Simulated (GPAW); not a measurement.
**Ballistic transport through O2 in line between two Ir chains, cheap and dear**

The cell holds 16 atoms: 14 Ir and 2 O. Cell: a = 9.000 Å, b = 9.000 Å, c = 34.497 Å, α = 90.0°, β = 90.0°, γ = 90.0°. Regions: left lead, 7 atoms (7 Ir); channel, 2 atoms (2 O); right lead, 7 atoms (7 Ir). Vacuum lies along a and b. The structure is stacked along c, and the current runs across the ab planes.

```
method                                             : GPAW LCAO, PAW setups; Landauer transmission from Green's functions with principal layers (ASE), zero bias (and 1 further level or step)
program                                            : GPAW 26.7.0
settings of one run                                : DZP basis, PBE, grid spacing 0.18 Å, smearing width 0.1 eV, energies (-2, 2, 0.05) eV, broadening 0.0001 eV, 1×1×3 SCF mesh, 10 k-points along the leads, period 11.5 Å, temperature 500 K, bias (0.1, 0.2, 0.5, 1, 1.5, 2) V
cost                                               : 6 runs, 9.7 min in all on 1 thread of Arm Neoverse V2, shared host (the runs of this entry)
notes                                              : This run has no spin polarisation, although Ir can carry a moment. The geometry was built from estimated bond lengths and not relaxed, so the numbers describe this model structure. The run had no spin polarisation, so a magnetic state, which chains and small molecules with open shells often have, wasn’t tested. Spin-orbit coupling is left out, which matters for the heavy atoms here. The currents use the zero-bias T(E) throughout, which holds only while the bias is small against the distance to the nearest feature.
conductance                                        : 2.15 G₀
transmission at the Fermi level, mean of the spins : 2.15
```

In the dzp basis the junction conducts 2.15 G₀ at 500 K, with T = 2.15 a spin at the Fermi level; the sz basis reaches that conductance within 10 %. At the Fermi level the three most open eigenchannels pass 0.75, 0.75 and 0.64.

[Logs are printed without paths, hosts, clocks, repeated set-up lines and the standing remarks that a program may print on its own settings, such as how far it seeks lower states.]

[Hosts, paths, dates, database ids (printed as entryN), source tags and the programs' standing remarks are cut or masked in the printed files.]
